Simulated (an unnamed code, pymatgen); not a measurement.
# From a powder pattern to the unit cell

A single-phase powder gives the lines below with neutrons of λ = 2.52 Å. It contains Ba, I and Ni. Its calculated density is 5.73 g/cm³.

The pattern is calculated, not measured: kinematic powder neutron diffraction, constant wavelength, bound coherent scattering lengths of natural elements, Lorentz factor 1/(sin² θ cos θ), nuclear scattering alone (pymatgen; isotropic B of 0.37 Å² (Ba), 0.3 Å² (I) and 0.38 Å² (Ni)). In this Laue class inequivalent planes fall at the same angle; a line is named by one strong member, which may differ between radiations. Listed are lines of intensity 0.1 or more between 10° and 75°.

2θ in degrees (relative intensity): 23.322 (20), 27.316 (29), 36.217 (31), 38.309 (6.4), 45.951 (21), 47.687 (1.2), 53.190 (11), 55.829 (100), 56.361 (16), 60.813 (3.8), 61.819 (21), 68.854 (1.8), 70.206 (1.7), 74.654 (25)

Q: What are the crystal system, the lattice parameters and the possible space groups?

A cell with hexagonal axes accounts for every line: 1/d² = 4(h² + hk + k²)/(3a²) + l²/c². Least squares over the listed lines gives 4/(3a²) = 0.011706 and 1/c² = 0.014026 Å⁻².

```
2θ (°)  1/d² obs  hkl  1/d² calc
23.322   0.02573  101    0.02573
27.316   0.03512  110    0.03512
36.217   0.06085  021    0.06085
38.309   0.06781  012    0.06781
45.951   0.09597  211    0.09597
47.687   0.10293  202    0.10293
53.190   0.12624  003    0.12624
55.829   0.13805  122    0.13805
56.361   0.14048  220    0.14048
60.813   0.16136  113    0.16136
61.819   0.16621  131    0.16621
68.854   0.20133  401    0.20133
70.206   0.20829  312    0.20829
74.654   0.23159  303    0.23159
```

Cell: a = 10.6723 Å, c = 8.4436 Å; volume 832.9 Å³.

All indices obey -h+k+l=3n, so the lattice is rhombohedrally centred (R). The space group sets no further condition on zones or rows. Absences alone leave R3, R-3, R32, R3m and R-3m; intensities must choose among them.

The cell's mass is ρV/1.6605 = 2872 u, which 3 × BaNiI6 (957.45 u each) matches.

The pattern was computed from this structure, BaNiI6, R-3m (no. 166):

```csv
site,atom,x,y,z
3b,Ba,0,0,1/2
18h,I,0.2166,0.4331,0.4932
3a,Ni,0,0,0
```

The structure is made up (other elements in a known structure type) and was relaxed with DFT (PBEsol) in that symmetry; it need not be stable.

Measured cost of the runs behind these results (BaNiI6), all on 4 threads of Intel Xeon Platinum 8488C (Sapphire Rapids), shared host:

| program | run | level | atoms | k-mesh | cutoff | wall time |
| --- | --- | --- | --- | --- | --- | --- |
| pymatgen | neutron powder pattern | – | – | – | – | 1.5 s |
| unnamed code | cell relaxation | PBEsol, spin-polarised | 8 | 4×4×4 | 420 eV | 2 min |

[Logs are printed without paths, hosts, clocks, repeated set-up lines and the standing remarks that a program may print on its own settings, such as how far it seeks lower states.]

[A formula made up here can match a known compound.]
